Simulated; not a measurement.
# Scatterers in a linear Co chain, part 2 of 6

Wanted: T(E), conductance and thermopower of the chain with each of a few defects.

DFT RPBE, plane waves, PAW; relaxation of a chain's period (the session's first sound run).

So far. Step 2 (Relaxing the period): The cell's length comes to 2.262 Å with an absolute moment of 2.30 μB a cell.

## Step 3: Bands of the perfect wire

This step: DFT RPBE, plane waves, PAW; channels and complex bands of a perfect chain.

At the relaxed period the Bloch states of the perfect chain are found at each energy: those that move forward count the open channels, and those that decay describe how a disturbance dies away inside the wire itself. An energy step of 0.035 eV is under the 0.039 eV that the program asks for its thermal average at 300 K.

input.yaml reads:

```yaml
crystal:
  lattice:
    - [7.5, 0.0, 0.0]
    - [0.0, 7.5, 0.0]
    - [0.0, 0.0, 2.2617831381]
  atoms:
    - { symbol: Co, position: [0.5, 0.5, 0.0], spin: 2.1 }
magnetization:
  spin_polarized: true
kpoints:
  mp_grid: { grid: [1, 1, 36] }
scf:
  occupations: { method: fermi_dirac, width: 0.05 }
hamiltonian:
  xc: rpbe
output:
  transmission:
    e_range: [-2, 2]
    de: 0.035
    kmesh: [1, 1]
    reduced_basis: true
    leads: [[0, 0]]
```

Started as:

```sh
$ dft run input.yaml --threads 4 --pin off --max-ram 8192MiB --backend cpu --events-out ev --progress --plain --runs-dir out
```

Numbers of over 12 decimals in the logs are rounded to 6 here.

What it wrote:

```text
[...]
Crystal: 1 atoms, lattice volume = 127.225 Å³
Basis set: ecut = 420 eV, 2511 PW (Γ)
Bands: 14, of which v1, the nominal top of the filled ones, is band 9 counted from 1 (8 counted from 0)
Symmetry: 16 space group operations
[...]
k-points: 19 of 36
[...]
Starting moments: Σ|m| = 2.1 μB on 1 of 1 site
[...]
SCF iter   1: F=—  HF=-5127.301021 eV  |F-HF|=—  |Δ(HF+E_count)|=         —  Δρ=3.06e-2 (↑3.06e-2 ↓9.29e-3)  dr2=1.21e0  dr2_m=3.37e-1  M=2.373 μB ∫|m|=2.385 μB  β_m=0.30  ethr=3.10e-3  ⟨swp⟩=5.3  Hψ=3076  notcnv=0
[...]
SCF iter  10: F=-5128.284379 eV  HF=-5128.284380 eV  |F-HF|=6.10e-8  |Δ(HF+E_count)|=   3.62e-7  Δρ=5.09e-6 (↑4.12e-6 ↓5.09e-6)  dr2=6.40e-8  dr2_m=9.73e-10  M=2.275 μB ∫|m|=2.302 μB  ethr=5.88e-10  ⟨swp⟩=3.7  Hψ=2207  notcnv=0
SCF 1 converged in 10 iterations: F = -5128.284379 eV  dr2 = 6.40e-8
[...]
transmission: 6 of 36 steps passed
transmission: 9 of 36 steps passed
[...]
transmission: 36 of 36 steps passed
Symmetry: 8 space group operations
[...]
SCF iter   1: F=—  HF=-5128.284380 eV  |F-HF|=—  |Δ(HF+E_count)|=         —  Δρ=5.10e-6 (↑4.14e-6 ↓5.10e-6)  dr2=6.42e-8  dr2_m=9.80e-10  M=2.275 μB ∫|m|=2.302 μB  ethr=5.88e-10  ⟨swp⟩=1.2  Hψ=5821  notcnv=0
[...]
spin=Collinear: Resta preconditioning applied to the charge; magnetization (m = ρ↑ − ρ↓) channel mixes plain (no charge-response kernel on spin).
SCF iter   2: F=—  HF=-5128.284169 eV  |F-HF|=—  |Δ(HF+E_count)|=   2.11e-4  Δρ=2.46e-4 (↑2.12e-4 ↓2.46e-4)  dr2=2.63e-5  dr2_m=4.91e-6  M=2.275 μB ∫|m|=2.302 μB  ethr=5.88e-6  ⟨swp⟩=1.0  Hψ=3070  notcnv=0
[...]
SCF iter   4: F=—  HF=-5128.284380 eV  |F-HF|=—  |Δ(HF+E_count)|=   1.08e-4  Δρ=1.86e-6 (↑1.86e-6 ↓1.63e-6)  dr2=6.79e-9  dr2_m=3.32e-11  M=2.275 μB ∫|m|=2.302 μB  ethr=5.88e-10  ⟨swp⟩=1.0  Hψ=1330  notcnv=0
an SCF along what the orbitals of the run's state read of its open shells (or to have them read: on a GPU, or by another smearing), with 8 of the crystal's symmetry operations given up, reached no lower state that the run goes on to. This is no proof of a minimum
[...]
SCF iter   3: F=—  HF=-5128.284133 eV  |F-HF|=—  |Δ(HF+E_count)|=   4.32e-4  Δρ=9.86e-5 (↑9.86e-5 ↓8.52e-5)  dr2=1.72e-5  dr2_m=1.54e-6  M=2.275 μB ∫|m|=2.302 μB  ethr=4.36e-6  ⟨swp⟩=1.0  Hψ=1629  notcnv=0
[...]
SCF converged after 10 iterations
Magnetization: 2.2750 μB (9.6375 up, 7.3625 down)
Absolute magnetization: 2.3018 μB (∫|ρ↑−ρ↓|, with the PAW one-centre terms)
[...]
Per-site moments (μB) at R_I (Å): [(2.096025, 0.932986)]
Free energy (F): -5128.284379 eV
[...]
Internal energy: -5128.275546 eV  (E = F + TS)
E sigma→0 (E₀):  -5128.279963 eV
Entropy (-TS):   -0.008834 eV (-8.834 meV/atom)
Fermi energy:    -2.265153 eV
[...]
--- Band table (eV; the first three rows and the last of 38) ---
  k-point 0 ↑: bands = [... 5 lower, -5.2346, -4.5216, -4.1939, -3.3465, -3.3465, -0.2957, -0.2957, 1.3701, ... 1 higher]
  k-point 1 ↑: bands = [... 5 lower, -5.2312, -4.5081, -4.1900, -3.3738, -3.3738, -0.2579, -0.2579, 1.3919, ... 1 higher]
  k-point 2 ↑: bands = [... 5 lower, -5.2210, -4.4676, -4.1782, -3.4523, -3.4523, -0.1477, -0.1477, 1.4571, ... 1 higher]
  k-point 18 ↓: bands = [... 5 lower, -3.7109, -2.5161, -1.1469, -1.1124, 1.5024, 5.4144, 7.4576, 7.4576, ... 1 higher]
--- Transmission ---
  basis      : 497 plane waves across, 3 finite elements along
  points     : 1, standing for a mesh of 1 x 1
  filling    : by the input's occupations and mesh, since the crystals that have channels conduct as metals do. If one of these is a semiconductor, that mesh has misplaced its level
  energies   : 115 from -2.000000 to 1.990000 eV about the Fermi level, 0.035000 eV apart; the leads are filled to 0.000000 eV, and channels, transmission and decay are at -0.005000 eV
  crystal 0  : Co1, at the sites [0, 0], period 2.2618 Å: whole cells are its period
    offset         : up to 0.0000 Å between an atom of the period and one for which it stands
    filled         : 11.4 meV under the level at which it is neutral
    channels       : 1.000000e0 up, 4.000000e0 down
    conductance    : 3.4436e14 S/m² at 300 K; may be off by some 0.0 % by where its bands' edges are placed, 0.0 % from the distance to neutral
```

It took 49 s on 4 threads of Intel Xeon Platinum 8259CL at 2.50GHz (Skylake/Cascade Lake), shared host; peak memory 0.57 GiB.

This step gave:

```
energy at zero smearing                                   : -5128.2800 eV
total moment                                              : 2.275 μB
absolute moment                                           : 2.302 μB
channels at the energy nearest the Fermi level, spin up   : 1
channels at the energy nearest the Fermi level, spin down : 4
conductance of the lead as this run defines it            : 2.500 G₀
band gap                                                  : 0 eV
```

The open channels of the lead by energy, zero at the Fermi level:

| energy (eV) | spin up | spin down |
| --- | --- | --- |
| -2.00 | 4 | 1 |
| -1.90 | 5 | 1 |
| -1.79 | 5 | 1 |
| -1.69 | 5 | 1 |
| -1.58 | 5 | 1 |
| -1.48 | 5 | 1 |
| -1.37 | 4 | 3 |
| -1.23 | 4 | 3 |
| -1.12 | 3 | 3 |
| -1.02 | 1 | 3 |
| -0.92 | 1 | 3 |
| -0.81 | 1 | 5 |
| -0.70 | 1 | 5 |
| -0.60 | 1 | 5 |
| -0.49 | 1 | 5 |
| -0.39 | 1 | 5 |
| -0.28 | 1 | 5 |
| -0.18 | 1 | 4 |
| -0.07 | 1 | 4 |
| -0.01 | 1 | 4 |
| 0.07 | 1 | 4 |
| 0.17 | 1 | 4 |
| 0.28 | 1 | 4 |
| 0.38 | 1 | 4 |
| 0.48 | 1 | 5 |
| 0.59 | 1 | 5 |
| 0.69 | 1 | 5 |
| 0.80 | 1 | 5 |
| 0.91 | 1 | 5 |
| 1.01 | 1 | 5 |
| 1.11 | 1 | 5 |
| 1.22 | 1 | 1 |
| 1.36 | 1 | 1 |
| 1.47 | 1 | 1 |
| 1.57 | 1 | 1 |
| 1.68 | 1 | 1 |
| 1.78 | 1 | 1 |
| 1.89 | 1 | 1 |
| 1.99 | 3 | 1 |

Spin up; the slowest values at each energy, most degenerate partners merged, listed up to 1.5 1/Å. Table of Im kz of the slowest decaying states by energy, zero at the Fermi level:

| energy (eV) | decay 1 (Å⁻¹) | decay 2 (Å⁻¹) | decay 3 (Å⁻¹) | decay 4 (Å⁻¹) |
| --- | --- | --- | --- | --- |
| -2.000 | 0.320 | 0.816 | 1.25 | 1.26 |
| -1.790 | 0.929 | 1.23 | 1.24 | 1.38 |
| -1.615 | 1.00 | 1.21 | 1.23 | 1.36 |
| -1.405 | 0.0557 | 1.08 | 1.18 | 1.21 |
| -1.195 | 0.530 | 1.14 | 1.16 | 1.19 |
| -0.985 | 0.141 | 0.271 | 0.713 | 1.13 |
| -0.810 | 0.227 | 0.367 | 0.819 | 1.11 |
| -0.600 | 0.288 | 0.452 | 0.919 | 1.08 |
| -0.390 | 0.327 | 0.521 | 1.000 | 1.06 |
| -0.215 | 0.350 | 0.569 | 1.03 | 1.06 |
| -0.005 | 0.367 | 0.620 | 1.00 | 1.10 |
| 0.205 | 0.376 | 0.665 | 0.974 | 1.08 |
| 0.415 | 0.377 | 0.704 | 0.943 | 1.07 |
| 0.590 | 0.372 | 0.734 | 0.917 | 1.06 |
| 0.800 | 0.359 | 0.767 | 0.885 | 1.04 |
| 1.010 | 0.339 | 0.797 | 0.851 | 1.03 |
| 1.185 | 0.316 | 0.820 | 0.822 | 1.02 |
| 1.395 | 0.280 | 0.786 | 0.846 | 0.985 |
| 1.605 | 0.229 | 0.748 | 0.869 | 0.955 |
| 1.815 | 0.153 | 0.708 | 0.891 | 0.923 |

Spin down; the slowest values at each energy, most degenerate partners merged, listed up to 1.5 1/Å. Im kz of the slowest decaying states against energy, zero at the Fermi level:

| energy (eV) | decay 1 (Å⁻¹) | decay 2 (Å⁻¹) | decay 3 (Å⁻¹) | decay 4 (Å⁻¹) |
| --- | --- | --- | --- | --- |
| -2.000 | 0.499 | 0.673 | 0.986 | 1.25 |
| -1.790 | 0.396 | 0.613 | 0.914 | 1.21 |
| -1.615 | 0.280 | 0.558 | 0.844 | 1.18 |
| -1.405 | 0.479 | 0.740 | 1.13 | 1.19 |
| -1.195 | 0.382 | 0.601 | 1.09 | 1.16 |
| -0.985 | 0.242 | 0.379 | 1.04 | 1.14 |
| -0.810 | 0.987 | 1.12 | 1.14 | 1.31 |
| -0.600 | 0.923 | 1.10 | 1.11 | 1.28 |
| -0.390 | 0.847 | 1.08 | 1.09 | 1.26 |
| -0.215 | 0.212 | 0.773 | 1.06 | 1.06 |
| -0.005 | 0.528 | 0.661 | 1.04 | 1.04 |
| 0.205 | 0.507 | 0.689 | 1.01 | 1.02 |
| 0.415 | 0.219 | 0.804 | 0.978 | 0.997 |
| 0.590 | 0.880 | 0.952 | 0.979 | 1.13 |
| 0.800 | 0.921 | 0.957 | 0.959 | 1.10 |
| 1.010 | 0.888 | 0.940 | 1.02 | 1.07 |
| 1.185 | 0.0772 | 0.148 | 0.190 | 0.860 |
| 1.395 | 0.146 | 0.297 | 0.496 | 0.825 |
| 1.605 | 0.169 | 0.387 | 0.653 | 0.788 |
| 1.815 | 0.168 | 0.456 | 0.749 | 0.765 |

By hand: the program gives 3.4436 × 10^14 S/m² over the cell's cross-section of 56.25 Å² = 5.625 × 10^-19 m², so one cell conducts 1.937 × 10^-4 S. Divided by G0 = 2e²/h = 7.748 × 10^-5 S this is 2.50 G0, a resistance of 5.16 kΩ.

At the computed energy nearest the Fermi level there are 1 spin-up and 4 spin-down channels, and the thermal average gives 2.50 G₀.

## Step 4: Relaxation of the scattering region, 15 atoms, defect Li placed at the side, bridge site

This step: DFT RPBE, plane waves, PAW; relaxation of a junction in a chain, ends held.

System of this step: linear Co chain, Li placed at the side, bridge site. The cell holds 15 atoms: 14 Co and 1 Li. Cell: a = 7.500 Å, b = 7.500 Å, c = 31.665 Å, α = 90.0°, β = 90.0°, γ = 90.0°. Regions: held atoms, 7 atoms (7 Co); free atoms, 8 atoms (7 Co and 1 Li). Vacuum lies along a and b. The structure's axis is c.

8 atoms at the defect are free to relax, while 7 stay where the perfect chain has them, so that the ends still repeat as a lead.

input.yaml reads:

```yaml
crystal:
  lattice:
    - [7.5, 0.0, 0.0]
    - [0.0, 7.5, 0.0]
    - [0.0, 0.0, 31.6649639327]
  atoms:
    - { symbol: Co, position: [0.5, 0.5, 0.0], spin: 2.1 }
    - { symbol: Co, position: [0.5, 0.5, 0.071428571], spin: 2.1 }
    - { symbol: Co, position: [0.5, 0.5, 0.142857143], spin: 2.1 }
    - { symbol: Co, position: [0.5, 0.5, 0.214285714], spin: 2.1 }
    - { symbol: Co, position: [0.5, 0.5, 0.285714286], spin: 2.1 }
    - { symbol: Co, position: [0.5, 0.5, 0.357142857], spin: 2.1 }
    - { symbol: Co, position: [0.5, 0.5, 0.428571429], spin: 2.1 }
    - { symbol: Co, position: [0.5, 0.5, 0.5], spin: 2.1 }
    - { symbol: Co, position: [0.5, 0.5, 0.571428571], spin: 2.1 }
    - { symbol: Co, position: [0.5, 0.5, 0.642857143], spin: 2.1 }
    - { symbol: Co, position: [0.5, 0.5, 0.714285714], spin: 2.1 }
    - { symbol: Co, position: [0.5, 0.5, 0.785714286], spin: 2.1 }
    - { symbol: Co, position: [0.5, 0.5, 0.857142857], spin: 2.1 }
    - { symbol: Co, position: [0.5, 0.5, 0.928571429], spin: 2.1 }
    - { symbol: Li, position: [0.5, 0.788973515, 0.5370062] }
magnetization:
  spin_polarized: true
kpoints:
  mp_grid: { grid: [1, 1, 2] }
scf:
  occupations: { method: fermi_dirac, width: 0.05 }
hamiltonian:
  xc: rpbe
relax:
  constraints: [{ sites: [0, 1, 2, 3, 11, 12, 13] }]
  f_tol: 0.03
  max_steps: 40
```

What it wrote:

```text
[...]
Crystal: 15 atoms, lattice volume = 1781.154 Å³
Basis set: ecut = 420 eV, 34801 PW (Γ), exchange–correlation on 108×108×432 points (8 copies of the dense FFT grid, shifted against one another)
Bands: 163, of which v1, the nominal top of the filled ones, is band 121 counted from 1 (120 counted from 0)
Symmetry: 2 space group operations
[...]
k-points: 2
[...]
Starting moments: Σ|m| = 29.4 μB on 14 of 15 sites
[...]
SCF iter   1: F=—  HF=-71985.988886 eV  |F-HF|=—  |Δ(HF+E_count)|=         —  Δρ=3.09e-2 (↑3.09e-2 ↓1.04e-2)  dr2=2.51e1  dr2_m=3.49e0  M=32.011 μB ∫|m|=32.283 μB  β_m=0.30  ethr=3.10e-3  ⟨swp⟩=8.5  Hψ=2988  notcnv=0  defer=20
[...]
SCF iter  12: F=-72002.077370 eV  HF=-72002.077380 eV  |F-HF|=9.61e-6  |Δ(HF+E_count)|=   8.59e-6  Δρ=2.33e-5 (↑7.82e-6 ↓2.33e-5)  dr2=1.16e-5  dr2_m=1.91e-6  M=30.901 μB ∫|m|=31.642 μB  ethr=3.73e-9  ⟨swp⟩=2.0  Hψ=1898  notcnv=0
SCF 1 converged in 12 iterations: F = -72002.077370 eV  dr2 = 1.16e-5
[...]
relax step   1: F+E_penalty+E_count = -72002.07737030 eV  Δ(F+E_penalty+E_count) = +0.000e0 eV  max|allowed force component| = 4.354e-1 eV/Å  Δτ_max = 0.0000 Å  (12 SCF iters, dr2 threshold 2.25e-5 eV, accepted)
[...]
Starting moments: Σ|m| = 29.4 μB on 14 of 15 sites; this step starts from the density that it was given
[...]
SCF iter   9: F=-72002.124895 eV  HF=-72002.124897 eV  |F-HF|=2.31e-6  |Δ(HF+E_count)|=   8.08e-7  Δρ=1.20e-5 (↑5.69e-6 ↓1.20e-5)  dr2=3.02e-6  dr2_m=4.64e-7  M=30.889 μB ∫|m|=31.659 μB  ethr=2.84e-9  ⟨swp⟩=2.0  Hψ=2282  notcnv=0
SCF 2 converged in 9 iterations: F = -72002.124895 eV  dr2 = 3.02e-6
[...]
relax step   2: F+E_penalty+E_count = -72002.12489487 eV  Δ(F+E_penalty+E_count) = -4.752e-2 eV  max|allowed force component| = 2.387e-1 eV/Å  Δτ_max = 0.0781 Å  (9 SCF iters, dr2 threshold 1.18e-5 eV, accepted)
[...]
SCF iter  12: F=-72002.179275 eV  HF=-72002.179277 eV  |F-HF|=2.11e-6  |Δ(HF+E_count)|=   9.76e-9  Δρ=9.86e-6 (↑2.55e-6 ↓9.86e-6)  dr2=2.30e-6  dr2_m=2.91e-7  M=30.831 μB ∫|m|=31.676 μB  ethr=9.66e-10  ⟨swp⟩=2.0  Hψ=2016  notcnv=0
SCF 3 converged in 12 iterations: F = -72002.179275 eV  dr2 = 2.30e-6
relax step   3: F+E_penalty+E_count = -72002.17927478 eV  Δ(F+E_penalty+E_count) = -5.438e-2 eV  max|allowed force component| = 1.963e-1 eV/Å  Δτ_max = 0.1937 Å  (12 SCF iters, dr2 threshold 3.56e-6 eV, accepted)
[... from here on, the SCF cycles and remarks between the steps are left out ...]
relax step   4: F+E_penalty+E_count = -72002.23151943 eV  Δ(F+E_penalty+E_count) = -5.224e-2 eV  max|allowed force component| = 8.361e-2 eV/Å  Δτ_max = 0.2000 Å  (11 SCF iters, dr2 threshold 1.16e-5 eV, accepted)
relax step   5: F+E_penalty+E_count = -72002.26322408 eV  Δ(F+E_penalty+E_count) = -3.170e-2 eV  max|allowed force component| = 1.501e-1 eV/Å  Δτ_max = 0.1919 Å  (15 SCF iters, dr2 threshold 1.27e-6 eV, accepted)
relax step   6: F+E_penalty+E_count = -72002.27631221 eV  Δ(F+E_penalty+E_count) = -1.309e-2 eV  max|allowed force component| = 1.932e-1 eV/Å  Δτ_max = 0.1948 Å  (14 SCF iters, dr2 threshold 4.08e-6 eV, accepted)
relax step   7: F+E_penalty+E_count = -72002.29455437 eV  Δ(F+E_penalty+E_count) = -1.824e-2 eV  max|allowed force component| = 1.121e-1 eV/Å  Δτ_max = 0.0950 Å  (10 SCF iters, dr2 threshold 3.73e-5 eV, accepted)
relax step   8: F+E_penalty+E_count = -72002.29563958 eV  Δ(F+E_penalty+E_count) = -1.085e-3 eV  max|allowed force component| = 1.180e-1 eV/Å  Δτ_max = 0.2000 Å  (13 SCF iters, dr2 threshold 4.23e-6 eV, accepted)
relax step   9: F+E_penalty+E_count = -72002.30413719 eV  Δ(F+E_penalty+E_count) = -8.498e-3 eV  max|allowed force component| = 4.398e-2 eV/Å  Δτ_max = 0.1119 Å  (12 SCF iters, dr2 threshold 4.68e-6 eV, accepted)
relax step  10: F+E_penalty+E_count = -72002.30547663 eV  Δ(F+E_penalty+E_count) = -1.339e-3 eV  max|allowed force component| = 2.577e-2 eV/Å  Δτ_max = 0.0418 Å  (12 SCF iters, accepted)
relax step  11: F+E_penalty+E_count = -72002.30639491 eV  Δ(F+E_penalty+E_count) = -9.183e-4 eV  max|allowed force component| = 2.124e-2 eV/Å  Δτ_max = 0.0557 Å  (13 SCF iters, accepted)
SCF iter   1: F=—  HF=-72002.301538 eV  |F-HF|=—  |Δ(HF+E_count)|=         —  Δρ=1.05e-3 (↑5.46e-4 ↓1.05e-3)  dr2=7.09e-3  dr2_m=7.04e-3  M=30.684 μB ∫|m|=31.966 μB  β_m=0.65  ethr=1.62e-5  ⟨swp⟩=3.0  Hψ=1634  notcnv=0  defer=75
[...]
SCF iter  12: F=-72002.306820 eV  HF=-72002.306820 eV  |F-HF|=3.55e-8  |Δ(HF+E_count)|=   2.15e-9  Δρ=1.50e-6 (↑3.26e-7 ↓1.50e-6)  dr2=3.68e-8  dr2_m=9.61e-9  M=30.690 μB ∫|m|=31.964 μB  ethr=2.98e-11  ⟨swp⟩=2.0  Hψ=1843  notcnv=0
SCF 12 converged in 12 iterations: F = -72002.306820 eV  dr2 = 3.68e-8
relax step  12: F+E_penalty+E_count = -72002.30682004 eV  Δ(F+E_penalty+E_count) = -4.251e-4 eV  max|allowed force component| = 1.406e-2 eV/Å  Δτ_max = 0.0205 Å  (12 SCF iters, accepted)
SCF converged after 12 iterations
Magnetization: 30.6896 μB (135.8448 up, 105.1552 down)
Absolute magnetization: 31.9655 μB (∫|ρ↑−ρ↓|, with the PAW one-centre terms)
[...]
Per-site moments (μB) at R_I (Å): [(2.088221, 0.932986), (2.093782, 0.932986), (2.105336, 0.932986), (2.098134, 0.932986), (2.122945, 0.907906), (2.106301, 0.907906), (2.053165, 0.925299), (1.965104, 0.925299), (1.874108, 0.912155), (1.971969, 0.912155), (2.074956, 0.943883), (2.098443, 0.932986), (2.104181, 0.932986), (2.088667, 0.932986), (-0.043188, 1.018003)]
Free energy (F): -72002.306820 eV
[...]
Internal energy: -72002.175270 eV  (E = F + TS)
E sigma→0 (E₀):  -72002.241045 eV
Entropy (-TS):   -0.131550 eV (-8.770 meV/atom)
Fermi energy:    -1.988130 eV
[...]
--- Forces (eV/Å), atoms counted from 1 ---
  atom   1  Co     0.00000000     0.03242192    -0.19384279
  atom   2  Co     0.00000000    -0.03856665     0.19835133
  atom   3  Co     0.00000000     0.04952400     0.15326962
  atom   4  Co     0.00000000    -0.03104164     0.15182901
  atom   5  Co     0.00000000    -0.00055279    -0.00010062
  atom   6  Co     0.00000000     0.00213198     0.00883950
  atom   7  Co     0.00000000    -0.00312448    -0.00113604
  atom   8  Co     0.00000000     0.00582508    -0.01406013
  atom   9  Co     0.00000000     0.00048115     0.00171475
  atom  10  Co     0.00000000    -0.00164088    -0.00523819
  atom  11  Co     0.00000000    -0.00202077     0.01038167
  atom  12  Co     0.00000000    -0.00019608    -0.17562561
  atom  13  Co     0.00000000     0.00325841    -0.16556323
  atom  14  Co     0.00000000    -0.01888004     0.02878243
  atom  15  Li     0.00000000     0.00232467     0.00240840
  max |Σ_I F_I| component: 5.61e-5 eV/Å
--- Relaxed structure (12 steps of the walk, 12 accepted, 0 SCFs on fresh bases) ---
  F+E_penalty+E_count = -72002.30682004 eV   max|allowed force component| = 1.406e-2 eV/Å
  atoms:
    - { symbol: Co, position: [0.5, 0.5, 0.0] }
    - { symbol: Co, position: [0.5, 0.5, 0.071428571] }
    - { symbol: Co, position: [0.5, 0.5, 0.142857143] }
    - { symbol: Co, position: [0.5, 0.5, 0.214285714] }
    - { symbol: Co, position: [0.5, 0.517944, 0.291427] }
    - { symbol: Co, position: [0.5, 0.504228, 0.360859] }
    - { symbol: Co, position: [0.5, 0.504551, 0.440151] }
    - { symbol: Co, position: [0.5, 0.427591, 0.508605] }
    - { symbol: Co, position: [0.5, 0.410378, 0.582360] }
    - { symbol: Co, position: [0.5, 0.574157, 0.640429] }
    - { symbol: Co, position: [0.5, 0.504942, 0.710808] }
    - { symbol: Co, position: [0.5, 0.5, 0.785714286] }
    - { symbol: Co, position: [0.5, 0.5, 0.857142857] }
    - { symbol: Co, position: [0.5, 0.5, 0.928571429] }
    - { symbol: Li, position: [0.5, 0.713538, 0.552057] }
```

The job ended after 8.8 min (4 threads; peak memory 4.4 GiB).

Relaxation path:

| step | energy less that of the first step (eV) | largest force component (eV/Å) |
| --- | --- | --- |
| 1 | 0.0000 | 0.4354 |
| 2 | -0.0475 | 0.2387 |
| 3 | -0.1019 | 0.1963 |
| 4 | -0.1541 | 0.0836 |
| 5 | -0.1859 | 0.1501 |
| 6 | -0.1989 | 0.1932 |
| 7 | -0.2172 | 0.1121 |
| 8 | -0.2183 | 0.1180 |
| 9 | -0.2268 | 0.0440 |
| 10 | -0.2281 | 0.0258 |
| 11 | -0.2290 | 0.0212 |
| 12 | -0.2294 | 0.0141 |

The run keeps the 2 symmetry operations that it works with, so distortions that break them were not tested.

The atoms that moved most (Å):

| atom | dx | dy | dz | length |
| --- | --- | --- | --- | --- |
| Co9 | 0.000 | -0.672 | 0.346 | 0.756 |
| Li15 | 0.000 | -0.566 | 0.477 | 0.740 |
| Co8 | 0.000 | -0.543 | 0.272 | 0.608 |
| Co10 | 0.000 | 0.556 | -0.077 | 0.561 |
| Co7 | 0.000 | 0.034 | 0.367 | 0.368 |
| Co5 | 0.000 | 0.135 | 0.181 | 0.225 |
| Co6 | 0.000 | 0.032 | 0.118 | 0.122 |
| Co11 | 0.000 | 0.037 | -0.110 | 0.116 |

Numbers from this step:

* energy at zero smearing: -72002.2410 eV
* total moment: 30.69 μB
* absolute moment: 31.97 μB

Site moment by atom:

| atom | site moment (μB) |
| --- | --- |
| Co1 | 2.09 |
| Co2 | 2.09 |
| Co3 | 2.11 |
| Co4 | 2.10 |
| Co5 | 2.12 |
| Co6 | 2.11 |
| Co7 | 2.05 |
| Co8 | 1.97 |
| Co9 | 1.87 |
| Co10 | 1.97 |
| Co11 | 2.07 |
| Co12 | 2.10 |
| Co13 | 2.10 |
| Co14 | 2.09 |
| Li15 | -0.04 |

The largest force component on a free atom ends at 0.014 eV/Å, under the limit of 0.03. Li ends nearest to Co at 2.47 Å, Co at 2.55 Å and Co at 2.99 Å. 3 atoms of the wire itself, hydrogen apart, moved by over 0.45 Å, up to 0.76 Å.

[end of part 2 of 6]

[Logs are printed without paths, hosts, clocks, repeated set-up lines and the standing remarks that a program may print on its own settings, such as how far it seeks lower states.]

[Hosts, paths, dates, database ids (printed as entryN), source tags and the programs' standing remarks are cut or masked in the printed files.]
